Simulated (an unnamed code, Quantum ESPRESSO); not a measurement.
## NaTlCl2 (invented, CuAu-ordered zincblende type): band edges in two programs

Aim: do two plane-wave programs agree on the gap, masses and deformation potentials of NaTlCl2 (invented, CuAu-ordered zincblende type)?

Main program and level: Quantum ESPRESSO 7.5 and the unnamed code; DFT LDA, scalar-relativistic, plane waves, GBRV ultrasoft pseudopotentials, in the first sound run; inputs show where later runs differ.

## Step 1: Starting point

It takes space group P-4m2 (No. 115, tetragonal). Conventional cell: a = 4.550 Å, b = 4.550 Å, c = 6.444 Å, α = 90.00°, β = 90.00°, γ = 90.00°. Na has 4 Cl at 2.63 Å nearest. Tl has 4 Cl at 2.96 Å nearest. Nearest to Cl lie 2 Na at 2.63 Å and 2 Tl at 2.96 Å. Farther neighbours and most contacts between anions are not listed.

## Step 2: Ground state, Quantum ESPRESSO

The self-consistent density of the unstrained cell, on which its band runs build.

The input, scf.in:

```
&control
   calculation = 'scf'
   prefix = 'x'
   outdir = './tmp'
   pseudo_dir = './pseudo'
   tprnfor = .true.
   tstress = .true.
/
&system
   ibrav = 0
   nat = 4
   ntyp = 3
   ecutwfc = 45.0
   ecutrho = 270.0
   occupations = 'fixed'
   nbnd = 20
/
&electrons
   conv_thr = 1.0d-12
   mixing_beta = 0.7
   electron_maxstep = 100
/
ATOMIC_SPECIES
 Na     22.9898  Na.upf
 Tl    204.3800  Tl.upf
 Cl     35.4500  Cl.upf
CELL_PARAMETERS angstrom
     4.550387703    0.000000000    0.000000000
     0.000000000    4.550387703    0.000000000
     0.000000000    0.000000000    6.443850544
ATOMIC_POSITIONS crystal
 Na     0.000000000   0.000000000   0.000000000
 Tl     0.500000000   0.500000000   0.500000000
 Cl     0.000000000   0.500000000   0.205896582
 Cl     0.500000000   0.000000000   0.794103418
K_POINTS automatic
 6 6 4 0 0 0
```

The run is started by

```bash
> OMP_NUM_THREADS=1 mpirun -n 4 pw.x -nk 4 -in scf.in > scf.out
```

Output:

```text
Program PWSCF v.7.5

     This program is part of the open-source Quantum ESPRESSO suite
     for quantum simulation of materials; please cite
         "P. Giannozzi et al., J. Phys.:Condens. Matter 21 395502 (2009);
         "P. Giannozzi et al., J. Phys.:Condens. Matter 29 465901 (2017);
         "P. Giannozzi et al., J. Chem. Phys. 152 154105 (2020);
     in publications or presentations arising from this work. More details at

     Message from routine setup:
     using ibrav=0 with symmetry is DISCOURAGED, use correct ibrav instead

     G-vector sticks info
     --------------------
     sticks:   dense  smooth     PW     G-vecs:    dense   smooth      PW
     Sum        1597    1057    305                67475    36629    5845

     Using Slab Decomposition

     bravais-lattice index     =            0
     lattice parameter (alat)  =       8.5990  a.u.
     unit-cell volume          =     900.4070 (a.u.)^3
     number of atoms/cell      =            4
     number of atomic types    =            3
     number of electrons       =        36.00
     number of Kohn-Sham states=           20
     kinetic-energy cutoff     =      45.0000  Ry
     charge density cutoff     =     270.0000  Ry
     scf convergence threshold =      1.0E-12
     mixing beta               =       0.7000
     number of iterations used =            8  plain     mixing
     Exchange-correlation=  SLA  PZ   NOGX NOGC
                           (   1   1   0   0   0   0   0)

     celldm(1)=   8.598987  celldm(2)=   0.000000  celldm(3)=   0.000000
     celldm(4)=   0.000000  celldm(5)=   0.000000  celldm(6)=   0.000000

     crystal axes: (cart. coord. in units of alat)
               a(1) = (   1.000000   0.000000   0.000000 )
               a(2) = (   0.000000   1.000000   0.000000 )
               a(3) = (   0.000000   0.000000   1.416110 )

     reciprocal axes: (cart. coord. in units 2 pi/alat)
               b(1) = (  1.000000  0.000000  0.000000 )
               b(2) = (  0.000000  1.000000  0.000000 )
               b(3) = (  0.000000  0.000000  0.706160 )

     PseudoPot. # 1 for Na read from file:
     ./pseudo/Na.upf
     Pseudo is Ultrasoft, Zval =  9.0
     Using radial grid of  819 points,  5 beta functions with:
                l(1) =   0
                l(2) =   0
                l(3) =   1
                l(4) =   1
                l(5) =   2
     Q(r) pseudized with  8 coefficients,  rinner =    1.250   1.250   1.250
                                                       1.250   1.250

     PseudoPot. # 2 for Tl read from file:
     ./pseudo/Tl.upf
     Pseudo is Ultrasoft + core correction, Zval = 13.0
     Using radial grid of  899 points,  6 beta functions with:
                l(1) =   0
                l(2) =   0
                l(3) =   1
                l(4) =   1
                l(5) =   2
                l(6) =   2
     Q(r) pseudized with  6 coefficients,  rinner =    1.100   1.100   1.100
                                                       1.100   1.100

     PseudoPot. # 3 for Cl read from file:
     ./pseudo/Cl.upf
     Pseudo is Ultrasoft + core correction, Zval =  7.0
     Using radial grid of  909 points,  6 beta functions with:
                l(1) =   0
                l(2) =   0
                l(3) =   1
                l(4) =   1
                l(5) =   2
                l(6) =   2
     Q(r) pseudized with  8 coefficients,  rinner =    1.300   1.300   1.300
                                                       1.300   1.300

     atomic species   valence    mass     pseudopotential
     Na                9.00    22.98980     Na( 1.00)
     Tl               13.00   204.38000     Tl( 1.00)
     Cl                7.00    35.45000     Cl( 1.00)

      8 Sym. Ops. (no inversion) found

   Cartesian axes

     site n.     atom                  positions (alat units)
         1        Na     tau(   1) = (   0.0000000   0.0000000   0.0000000  )
         2        Tl     tau(   2) = (   0.5000000   0.5000000   0.7080551  )
         3        Cl     tau(   3) = (   0.0000000   0.5000000   0.2915723  )
         4        Cl     tau(   4) = (   0.5000000   0.0000000   1.1245380  )

     number of k points=    30
                       cart. coord. in units 2pi/alat
        k(    1) = (   0.0000000   0.0000000   0.0000000), wk =   0.0138889
        k(    2) = (   0.0000000   0.0000000   0.1765399), wk =   0.0277778
        k(    3) = (   0.0000000   0.0000000  -0.3530799), wk =   0.0138889
        k(    4) = (   0.0000000   0.1666667   0.0000000), wk =   0.0555556
        k(    5) = (   0.0000000   0.1666667   0.1765399), wk =   0.1111111
        k(    6) = (   0.0000000   0.1666667  -0.3530799), wk =   0.0555556
        k(    7) = (   0.0000000   0.3333333   0.0000000), wk =   0.0555556
        k(    8) = (   0.0000000   0.3333333   0.1765399), wk =   0.1111111
        k(    9) = (   0.0000000   0.3333333  -0.3530799), wk =   0.0555556
        k(   10) = (   0.0000000  -0.5000000   0.0000000), wk =   0.0277778
        k(   11) = (   0.0000000  -0.5000000   0.1765399), wk =   0.0555556
        k(   12) = (   0.0000000  -0.5000000  -0.3530799), wk =   0.0277778
        k(   13) = (   0.1666667   0.1666667   0.0000000), wk =   0.0555556
        k(   14) = (   0.1666667   0.1666667   0.1765399), wk =   0.1111111
        k(   15) = (   0.1666667   0.1666667  -0.3530799), wk =   0.0555556
        k(   16) = (   0.1666667   0.3333333   0.0000000), wk =   0.1111111
[...]
k(   23) = (   0.3333333   0.3333333   0.1765399), wk =   0.1111111
        k(   24) = (   0.3333333   0.3333333  -0.3530799), wk =   0.0555556
        k(   25) = (   0.3333333  -0.5000000   0.0000000), wk =   0.0555556
        k(   26) = (   0.3333333  -0.5000000   0.1765399), wk =   0.1111111
        k(   27) = (   0.3333333  -0.5000000  -0.3530799), wk =   0.0555556
        k(   28) = (  -0.5000000  -0.5000000   0.0000000), wk =   0.0138889
        k(   29) = (  -0.5000000  -0.5000000   0.1765399), wk =   0.0277778
        k(   30) = (  -0.5000000  -0.5000000  -0.3530799), wk =   0.0138889

     Dense  grid:    67475 G-vectors     FFT dimensions: (  45,  45,  64)

     Smooth grid:    36629 G-vectors     FFT dimensions: (  40,  40,  54)

     Initial potential from superposition of free atoms

     starting charge      35.9910, renormalised to      36.0000

     negative rho (up, down):  7.681E-02 0.000E+00
     Starting wfcs are   22 randomized atomic wfcs

     per-process dynamical memory:    57.0 Mb

     Self-consistent Calculation

     iteration #  1     ecut=    45.00 Ry     beta= 0.70
     Davidson diagonalization with overlap
[...]
negative rho (up, down):  7.511E-02 0.000E+00

     total energy              =    -306.92455690 Ry
     estimated scf accuracy    <          1.1E-09 Ry

     iteration # 10     ecut=    45.00 Ry     beta= 0.70
     Davidson diagonalization with overlap
     ethr =  3.09E-12,  avg # of iterations =  5.1

     negative rho (up, down):  7.511E-02 0.000E+00

     total energy              =    -306.92455690 Ry
     estimated scf accuracy    <          6.2E-09 Ry

     iteration # 11     ecut=    45.00 Ry     beta= 0.70
     Davidson diagonalization with overlap
     ethr =  3.09E-12,  avg # of iterations =  3.0

     negative rho (up, down):  7.511E-02 0.000E+00

     total energy              =    -306.92455690 Ry
     estimated scf accuracy    <          4.2E-11 Ry

     iteration # 12     ecut=    45.00 Ry     beta= 0.70
     Davidson diagonalization with overlap
     ethr =  1.16E-13,  avg # of iterations =  4.7

     negative rho (up, down):  7.511E-02 0.000E+00

     total energy              =    -306.92455690 Ry
     estimated scf accuracy    <          1.0E-11 Ry

     iteration # 13     ecut=    45.00 Ry     beta= 0.70
     Davidson diagonalization with overlap
     ethr =  1.00E-13,  avg # of iterations =  2.0

     negative rho (up, down):  7.511E-02 0.000E+00

     End of self-consistent calculation

          k = 0.0000 0.0000 0.0000 (  4551 PWs)   bands (ev):

   -48.0747 -20.6058 -20.5839 -20.5839 -12.2193 -12.0316  -8.0865  -8.0794
    -8.0794  -8.0537  -8.0392  -3.1582  -0.6428  -0.6428  -0.2936  -0.1107
    -0.1107   0.3151   5.1721   6.3240

          k = 0.0000 0.0000 0.1765 (  4582 PWs)   bands (ev):

   -48.0747 -20.6058 -20.5839 -20.5839 -12.1982 -12.0524  -8.0905  -8.0798
    -8.0798  -8.0538  -8.0387  -3.1589  -0.5715  -0.5715  -0.5693  -0.1902
    -0.1902   0.7479   4.8167   6.6995

          k = 0.0000 0.0000-0.3531 (  4586 PWs)   bands (ev):

   -48.0747 -20.6058 -20.5839 -20.5839 -12.1677 -12.0825  -8.0944  -8.0802
    -8.0802  -8.0538  -8.0383  -3.1595  -0.7302  -0.4300  -0.4300  -0.3398
    -0.3398   1.0942   4.4730   7.0302

          k = 0.0000 0.1667 0.0000 (  4577 PWs)   bands (ev):

   -48.0747 -20.6054 -20.5859 -20.5838 -12.1970 -12.0344  -8.0976  -8.0787
    -8.0579  -8.0509  -8.0324  -3.1460  -0.8140  -0.5949  -0.4940  -0.3314
    -0.1320   0.7322   5.3217   5.8565

          k = 0.0000 0.1667 0.1765 (  4583 PWs)   bands (ev):

   -48.0747 -20.6054 -20.5859 -20.5838 -12.1787 -12.0522  -8.0987  -8.0790
    -8.0579  -8.0522  -8.0322  -3.1654  -0.7717  -0.6680  -0.5317  -0.2347
    -0.1992   0.8839   5.1029   5.9695

          k = 0.0000 0.1667-0.3531 (  4592 PWs)   bands (ev):

   -48.0747 -20.6055 -20.5859 -20.5838 -12.1524 -12.0780  -8.0999  -8.0794
    -8.0579  -8.0535  -8.0320  -3.1839  -0.8977  -0.4311  -0.4090  -0.3948
    -0.3258   1.0609   4.8688   6.0988

          k = 0.0000 0.3333 0.0000 (  4594 PWs)   bands (ev):

   -48.0747 -20.6046 -20.5901 -20.5837 -12.1431 -12.0490  -8.0956  -8.0771
    -8.0661  -8.0189  -8.0167  -3.1461  -0.9910  -0.8462  -0.5252  -0.4723
    -0.2008   1.1385   5.0493   6.0631

          k = 0.0000 0.3333 0.1765 (  4595 PWs)   bands (ev):

   -48.0747 -20.6046 -20.5901 -20.5837 -12.1324 -12.0590  -8.0951  -8.0774
    -8.0660  -8.0185  -8.0161  -3.2011  -1.1049  -0.7440  -0.4334  -0.3382
    -0.2352   1.0131   5.1447   5.9283

          k = 0.0000 0.3333-0.3531 (  4596 PWs)   bands (ev):

[...]
-0.2979   0.8827   5.2375   5.8292

          k = 0.0000-0.5000 0.0000 (  4610 PWs)   bands (ev):

[...]
-0.3008   1.2840   4.8922   6.2515

          k = 0.0000-0.5000 0.1765 (  4592 PWs)   bands (ev):

[...]
-0.2924   1.0437   4.9415   6.3265

          k = 0.0000-0.5000-0.3531 (  4596 PWs)   bands (ev):

[...]
-0.2840   0.7362   4.9902   6.4025

          k = 0.1667 0.1667 0.0000 (  4561 PWs)   bands (ev):

[...]
-0.2240   0.9438   5.5410   5.5705

          k = 0.1667 0.1667 0.1765 (  4581 PWs)   bands (ev):

[...]
-0.2200   1.0173   5.3584   5.8548

          k = 0.1667 0.1667-0.3531 (  4598 PWs)   bands (ev):

[...]
-0.2523   1.1041   5.2556   6.0838

          k = 0.1667 0.3333 0.0000 (  4579 PWs)   bands (ev):

[...]
-0.3186   1.2011   5.0566   5.9502

          k = 0.1667 0.3333 0.1765 (  4593 PWs)   bands (ev):

[...]
k = 0.1667 0.3333-0.3531 (  4604 PWs)   bands (ev):

[...]
k = 0.1667-0.5000 0.0000 (  4604 PWs)   bands (ev):

[...]
k = 0.1667-0.5000 0.1765 (  4604 PWs)   bands (ev):

[...]
k = 0.1667-0.5000-0.3531 (  4596 PWs)   bands (ev):

[...]
k = 0.3333 0.3333 0.0000 (  4581 PWs)   bands (ev):

[...]
k = 0.3333 0.3333 0.1765 (  4594 PWs)   bands (ev):

[...]
-0.3940   1.2853   5.2292   5.4261

          k = 0.3333 0.3333-0.3531 (  4594 PWs)   bands (ev):

[...]
-0.3236   1.3450   5.5978   5.6010

          k = 0.3333-0.5000 0.0000 (  4604 PWs)   bands (ev):

[...]
-0.4760   1.2074   4.7881   5.1076

          k = 0.3333-0.5000 0.1765 (  4600 PWs)   bands (ev):

[...]
-0.4459   1.3184   5.0473   5.3620

          k = 0.3333-0.5000-0.3531 (  4572 PWs)   bands (ev):

   -48.0747 -20.6029 -20.5921 -20.5898 -12.0584 -12.0560  -8.0855  -8.0706
    -8.0270  -8.0005  -7.9982  -3.1852  -1.1190  -1.1018  -0.7197  -0.5694
    -0.4344   1.4302   5.3711   5.6673

          k =-0.5000-0.5000 0.0000 (  4544 PWs)   bands (ev):

   -48.0746 -20.6024 -20.5920 -20.5920 -12.0474 -12.0474  -8.0909  -8.0589
    -8.0171  -8.0014  -8.0014  -3.2808  -1.1136  -0.7149  -0.6396  -0.6396
    -0.4811   1.1246   4.7378   4.7378

          k =-0.5000-0.5000 0.1765 (  4576 PWs)   bands (ev):

   -48.0746 -20.6024 -20.5920 -20.5920 -12.0476 -12.0476  -8.0907  -8.0590
    -8.0162  -7.9993  -7.9993  -3.2241  -1.0796  -0.9626  -0.6844  -0.6844
    -0.5249   1.3625   5.0546   5.0546

          k =-0.5000-0.5000-0.3531 (  4536 PWs)   bands (ev):

   -48.0746 -20.6024 -20.5920 -20.5920 -12.0477 -12.0477  -8.0906  -8.0590
    -8.0151  -7.9973  -7.9973  -3.1603  -1.1803  -1.0396  -0.7276  -0.7276
    -0.5747   1.5640   5.4621   5.4621

     highest occupied, lowest unoccupied level (ev):     1.5640    4.4730

!    total energy              =    -306.92455690 Ry
     estimated scf accuracy    <          3.1E-13 Ry

     The total energy is the sum of the following terms:
     one-electron contribution =    -152.24493173 Ry
     hartree contribution      =      90.82411343 Ry
     xc contribution           =     -94.62368586 Ry
     ewald contribution        =    -150.88005274 Ry

     convergence has been achieved in  13 iterations

     negative rho (up, down):  7.511E-02 0.000E+00

     Forces acting on atoms (cartesian axes, Ry/au):

     atom    1 type  1   force =     0.00000000    0.00000000    0.00000000
     atom    2 type  2   force =     0.00000000    0.00000000    0.00000000
     atom    3 type  3   force =     0.00000000    0.00000000    0.00000188
     atom    4 type  3   force =     0.00000000    0.00000000   -0.00000188

     Total force =     0.000003     Total SCF correction =     0.000001
     SCF correction compared to forces is large: reduce conv_thr to get better values

     Computing stress (Cartesian axis) and pressure

     negative rho (up, down):  7.511E-02 0.000E+00
          total   stress  (Ry/bohr**3)                   (kbar)     P=       -0.57
  -0.00000407   0.00000000   0.00000000           -0.60        0.00        0.00
   0.00000000  -0.00000407   0.00000000            0.00       -0.60        0.00
   0.00000000   0.00000000  -0.00000339            0.00        0.00       -0.50

     Writing all to output data dir ./tmp/x.save/ :
     XML data file, charge density, pseudopotentials, collected wavefunctions

   JOB DONE.
```

It took 23 s on 4 MPI ranks of Intel Xeon Platinum 8375C at 2.90GHz (Ice Lake), shared host; peak memory 0.17 GiB.

This step gave:

```yaml
free_energy: -4175.9213 eV
energy_per_atom: -1043.9803 eV
volume_per_atom: 33.36 Å³
pressure: -0.05667 GPa
gap_on_the_ground_state_mesh: 2.909 eV
```

At this level the gap is 2.91 eV on the k-mesh of the self-consistent run, which can miss the band edges.

[end of part 1 of 6]

[Launcher and loader lines and one remark on files are left out of these logs.]

[Logs are printed without paths, hosts, clocks, repeated set-up lines and the standing remarks that a program may print on its own settings, such as how far it seeks lower states.]

[Hosts, paths, dates, database ids (printed as entryN), source tags and the programs' standing remarks are cut or masked in the printed files.]
